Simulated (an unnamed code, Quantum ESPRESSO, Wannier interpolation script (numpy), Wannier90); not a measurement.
# free-standing triangular Re monolayer, spacing 3.288 A: anomalous Hall and Nernst conductivities from Wannier functions, part 3 of 3

Wanted: a Wannier model of free-standing triangular Re monolayer, spacing 3.288 A with spin–orbit coupling, checked against the run, and its Hall response.

unnamed code; PBE, plane waves, spinors with spin–orbit coupling; Wannier interpolation.

So far, Hall conductivity along the spin axis (e²/h): step 4 (sums over the zone) -1.80; step 5 (outer window [-5.13, 38.0] eV from the Fermi level, gauge tb …) -1.89.

### Step 7. Another try

Level of this step: PBE plane-wave DFT on spinors with spin-orbit coupling, norm-conserving fully relativistic potentials; Wannier functions (unnamed code).

This run tests a mistake that is easy to make.

Input file input.yaml:

```yaml
crystal:
  lattice:
    - [3.288, 0.0, 0.0]
    - [-1.644, 2.847492, 0.0]
    - [0.0, 0.0, 14.0]
  atoms:
    - { symbol: Re, position: [0.0, 0.0, 0.5], spin: 1.0, spin_axis: [0.0, 0.0, 1.0] }
kpoints:
  mp_grid: { grid: [7, 7, 1] }
scf:
  occupations: { method: fermi_dirac, width: 0.05 }
  n_extra_bands: 13
  max_iter: 120
hamiltonian:
  xc: pbe
  pseudopotentials: { kind: nc_fr }
magnetization:
  noncollinear: true
  spin_orbit: true
basis:
  ecutwfc: 780.0
checkpoint:
  read: ck
  post_process_only: true
output:
  wannier:
    kmesh: [5, 5, 1]
    projections:
      - { species: Re, l: s, shell: 6 }
      - { species: Re, l: p, shell: 6 }
      - { species: Re, l: d, shell: 5 }
    seedname: w
    disentanglement:
      window: [-6.49, 36.64]
      frozen_window: [-6.49, 35.64]
      conv_tol: 1.0e-07
      mix: 0.5
    minimise: true
    conv_tol: 1.0e-05
    max_iter: 1500
    write_tb: true
    ahc: { kmesh: [15, 15, 1], sigma_tolerance_s_per_cm: 50.0 }
```

Run with:

```
$ dft run input.yaml --threads 2 --pin off --max-ram 6144MiB --backend cpu --events-out ev --progress --plain --runs-dir out
```

Numbers of over 12 decimals in the logs are rounded to 6 here.

What it wrote:

```text
Warning: basis.ecutwfc = 780 eV is below the records' recommended 979.609905 eV, and the density's cutoff is lower with it unless basis.ecutrho_ratio is high enough to keep the records' density cutoff: compare with a run at a higher cutoff
Re: the file doesn't list 6p, so it is added from the neutral free atom
scf.n_extra_bands = 13 over 15 filled bands (N_el = 15.0): the run solves 28 bands
Engine: dft, aarch64-unknown-linux-gnu
Pseudopotentials: kind: nc_fr
Pseudopotential: Re, nc_fr, valence charge 15, recommended cutoff 979.609905 eV (normal), Re.nc_fr.paw (PseudoDojo's, or run here from an input of PseudoDojo's: the run reads no file of this project's for it)
Functional definition: PBE
  parameter kappa = 0.804
  parameter beta = 0.066725
  exchange = pbe_x(kappa = kappa, mu = beta*pi^2/3)
  correlation = pbe_c(beta = beta)
Crystal: 1 atoms, lattice volume = 131.076 Å³
Basis set: ecut = 780 eV, 6537 PW (Γ)
Bands: 28, of which v1, the nominal top of the filled ones, is band 15 counted from 1 (14 counted from 0)
Symmetry: 12 space group operations + 12 with time reversal
Magnetic group: BNS 191.240 (UNI 1470), of the structure as read, at distance tolerance 5.1e-5 Å
k-points: 8 of 49 (time reversal used)
Projection manifold: j_resolved (fully-relativistic pseudo-atomic orbitals)
Non-local potential: Re, projectors of the file, l = 0: 2, l = 1: 4, l = 2: 4, l = 3: 4
Initial density: read from a saved state, or passed on in memory by an earlier SCF of this step, an earlier step, the calling program or the single point that the run made first
Stability of the state it starts from, as read at its close in the noncollinear treatment: not read negative (Ritz values of 1 − χ₀K, real part plus size of imaginary part, from 0.16 to 0.24, by its mixing steps under the symmetry group of the SCF that read it)
Starting moments: Σ|m| = 1 μB on 1 of 1 site; this step starts from the density that it was given
Initial wavefunctions: pseudopotential atomic-orbital guess
Functional: x = pbe(κ = 0.804, μ = 0.219515), c = pbe(β = 0.066725)
NSCF: frozen V_eff on 8 k-points
SCF 1: post-processed at a frozen density
NSCF: frozen V_eff on 7 k-points
WARN: eigensolver did not converge (k=2): 1 band(s) unlocked after 2 eigensolves, warm-restarted (20 sweeps on the last) at ethr=1.65e-12 eV (storage-precision floor; scheduled 1.00e-12 eV) (lowest unlocked band 27, counted from 0; max residual 6.61e-6 eV among the unlocked bands, 6.61e-6 eV over every band; other slots of this pass that fall short are told together in one closing line; warning suppressed until the next SCF loop or pass starts)
[...]
NSCF: frozen V_eff on 7 k-points
the Wannier pass solved 7 of the 25 points of its mesh, and has the states at the others by symmetry: states obtained by the crystal's operations at points that were solved too leave a residual of 3.42e-13 eV (read by the count's bands and the next), within 1.11e-5 eV
NSCF: frozen V_eff on 7 k-points
the Wannier pass solved 7 of the 25 points of its mesh, and has the states at the others by symmetry: states obtained by the crystal's operations at points that were solved too leave a residual of 2.38e-13 eV (read by the count's bands and the next), within 1.11e-5 eV
NSCF: frozen V_eff on 7 k-points
the Wannier pass solved 7 of the 25 points of its mesh, and has the states at the others by symmetry: states obtained by the crystal's operations at points that were solved too leave a residual of 1.13e-12 eV (read by the count's bands and the next), within 1.11e-5 eV
NSCF: frozen V_eff on 7 k-points
the Wannier pass solved 7 of the 25 points of its mesh, and has the states at the others by symmetry: states obtained by the crystal's operations at points that were solved too leave a residual of 8.67e-13 eV (read by the count's bands and the next), within 1.11e-5 eV
post-processed at a frozen density (a non-self-consistent diagonalisation pass)
Frozen density: held to its close (this run's Kohn–Sham map moves it by 1.008 times the closing residual that it is held to, a close tighter than 2.5e-8 e/Å³ being held as that figure; up to 4 times is held)
Magnetization: |M| = 2.4964 μB,  M = (+0.0000, +0.0000, +2.4964) μB
Absolute magnetization: 2.5086 μB (∫|m|)
  site 0: m = (+0.0000, -0.0000, +2.1392) μB, |m| = 2.1392 μB  (R = 1.36 Å)
Free energy (F): -2360.830412 eV
Harris-Foulkes:  -2360.830412 eV  (|F-HF|=6.74e-10)
Internal energy: -2360.810109 eV  (E = F + TS)
E sigma→0 (E₀):  -2360.820261 eV
Entropy (-TS):   -0.020303 eV (-20.303 meV/atom)
Fermi energy:    -1.364777 eV
--- Per-component energies (eV) ---
  E_band       = -442.433957
  E_kinetic    = 643.665720
  E_local      = -5348.510547  (includes V_loc(G=0)·N_el)
  E_nonlocal   = 98.758023
  E_hartree    = 2250.545271
  E_xc         = -466.049113
  E_vxc        = -337.438919  (∫ρ·V_xc dr)
  E_ewald      = 460.780537
  E_smearing   = -0.020303  (= −TS)
  E_closure    = 0.000000  (closes the sum)
  Σ components = -2360.830412   (vs F -2360.830412, Δ=0.00e0)
--- Band table (eV; the first three rows and the last of 8) ---
  k-point 0: bands = [... 11 lower, -2.5871, -1.8339, -1.8043, -1.7652, -0.9299, -0.9114, -0.7031, -0.4878, ... 9 higher]
  k-point 1: bands = [... 11 lower, -2.6221, -2.2238, -1.8527, -1.6839, -1.2786, -0.7672, -0.6097, -0.4764, ... 9 higher]
  k-point 2: bands = [... 11 lower, -2.8426, -2.4767, -1.9266, -1.5012, -1.2458, -0.8771, -0.2692, 0.1033, ... 9 higher]
  k-point 7: bands = [... 11 lower, -2.5013, -2.3717, -2.0791, -1.7695, -1.2850, -0.5630, 0.1983, 1.6352, ... 9 higher]
WARN: one of the run's output files is refused, and neither it nor the files that depend on it are written in full: <dir> frozen window holds 146 > num_wann = 18 bands at ik = 0 (ik counts from 0, the k-points of the .win, .mmn and .eig files from 1)
Error: <dir> frozen window holds 146 > num_wann = 18 bands at ik = 0 (ik counts from 0, the k-points of the .win, .mmn and .eig files from 1)
```

Elapsed: 3.4 min, on 2 threads of Arm Neoverse V2, shared host; peak memory 1.8 GiB.

The run ended with an error.

The program's message: “Error: <dir> frozen window holds 146 > num_wann = 18 bands at ik = 0 (ik counts from 0, the k-points of the .win, .mmn and .eig files from 1)”

The fault put into the input: frozen window far too high.

Every frozen state needs a function of its own; a window this high holds far more states than there are functions. It has to end a few eV above the Fermi energy.

### Step 8. A check by hand

The log gives -497.9 S/cm for a cell 14.00 Å high. A sheet's conductance is that value times the height: -497.9 S/cm × 14.00×10⁻⁸ cm = -6.971×10⁻⁵ S. One quantum is e²/h = 3.874×10⁻⁵ S, so the sheet carries -1.799 e²/h, whatever the vacuum.

### Step 9. Outcome

- state: ferromagnetic
- anomalous Hall conductivity at 200 K, σ_xy: -1.799 e²/h
- anomalous Nernst conductivity at 200 K: -1.0 nA/K, in doubt
- spin Hall conductivity z:xy (spin:current,field) at 200 K: 0.469 (hbar/e) e²/h
- Wannier functions: 18, miss along the path 29 meV r.m.s. near the Fermi energy

In words: At 200 K the intrinsic Hall conductivity of the sheet is -1.80 e²/h. The spin Hall conductivity z:xy is 0.469 (hbar/e) e²/h. Within ±1.0 eV this spin Hall component is largest in size, about 1.4, with the Fermi energy shifted by -0.20 eV, and it changes sign in that range; away from zero shift the mesh wasn't checked. Two sets of Wannier functions give Hall values 1.8 % apart on the same mesh. In doubt: the Nernst value (not converged in the mesh) and the spin Hall value (on the coarsest mesh the averaging over the point group removed a part that isn't small against it). A shift of the Fermi energy by ±0.1 eV moves the largest component between -2.70 and -1.59 e²/h, so doping, disorder or another functional can change it much. Leaving out the off-diagonal position elements (the tight-binding limit) moves the Hall vector by 1.7 %. The curvature on the map reaches about 92 Å². In the results only the spin Hall component with the spin along the moments is given; where spin–orbit splittings are small, it also hangs on the damping of close pairs (0.02 eV here). Only the intrinsic part is computed; wherever there are carriers, scattering adds side-jump and skew parts of either sign. The typed magnetic state was kept; it was not shown to be the lowest, and a real sample may order otherwise. The atoms were not relaxed.

[Logs and program files are shortened in this print: banners, set-up blocks, solver, clock and traceback lines can be left out without a mark of their own.]

[Logs are printed without paths, hosts, clocks, repeated set-up lines and the standing remarks that a program may print on its own settings, such as how far it seeks lower states.]

[Hosts, paths, dates, database ids (printed as entryN), source tags and the programs' standing remarks are cut or masked in the printed files.]

[Where a cell is said to come from a database of computed structures, the database is the Materials Project.]

[Lattice constants of own cells that a recipe calls measured were typed without a cited source.]

[This study's Quantum ESPRESSO runs used version 7.5.]
